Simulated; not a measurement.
## TeMoS monolayer, Janus: energy less the reference against strain, fitted and tested on a withheld row

System: TeMoS monolayer, Janus, 1 Mo, 1 S and 1 Te in the cell. From the study “TeMoS monolayer, Janus: modes against uniaxial strain along a, the zigzag direction, with the width clamped”.

Method: DFT PBEsol, scalar-relativistic, plane waves, PAW; PAW set soft_1. Settings shared by all rows: cutoff 420 eV, 9×9×1 k-mesh. The width is clamped, so the contraction across the strain that a free sheet shows is left out. Spin-orbit coupling is left out, which can matter for the heavy elements here. The starting cell was built on a prototype and not taken from a measurement. The PAW files were made for PBE; the program adapts parts of them to the functional of the run, but their partial waves stay those of PBE, an approximation that was not tested in this session. Only the zone centre was solved, so an instability at another wavevector cannot show here.

Energies are extrapolated to zero smearing, and E0 is that at rest; the cell is clamped and the atoms are relaxed.

The table, with one value held back:

```tsv
strain (%)	energy less the reference (meV/atom)
-3	?
-2	4.85
-1	1.17
0	0.00
1	1.11
2	4.30
3	9.40
4	16.24
5	24.65
```

Q: Fit the rows given and predict the energy less the reference at strain = -3 %.

**Law.** Counted from rest, the energy starts with the square of the strain, and a cubic term holds the first anharmonic part. In symbols, E = c2 x² + c3 x³, x in %, with energy less the reference in meV/atom.

**Fit.** Least squares on 7 rows gives c2 = 1.141 and c3 = -0.03116.

```tsv
strain (%)	computed	fit	computed − fit
-2	4.85	4.813	0.037
-1	1.17	1.172	-0.002
1	1.11	1.110	0.000
2	4.30	4.315	-0.015
3	9.40	9.428	-0.028
4	16.24	16.262	-0.022
5	24.65	24.630	0.020
```

The cubic term is negative, so stretching costs less than compression of the same size.

**Prediction.** At strain = -3 % the law predicts 11.110 meV/atom. The computed value is 11.25 meV/atom, 0.140 above the prediction. The row lies beyond the fitted rows, so this is an extrapolation. The miss is 6.5 times the rms residual of the fit, 0.021.

Measured cost of this study's runs, whether or not they are used above (PBEsol, TeMoS, 3 atoms, k-mesh 9×9×1, cutoff 420 eV), all on 4 threads of Intel Xeon 6975P-C (Granite Rapids), shared host:

| run | runs | wall time |
| --- | --- | --- |
| cell relaxation | 3 | 4.1 to 9.1 s each |
| DFPT phonons | 9 | 19 to 28 s each |
| relaxation of atoms | 8 | 11 to 15 s each |

[Logs are printed without paths, hosts, clocks, repeated set-up lines and the standing remarks that a program may print on its own settings, such as how far it seeks lower states.]

[Hosts, paths, dates, database ids (printed as entryN), source tags and the programs' standing remarks are cut or masked in the printed files.]
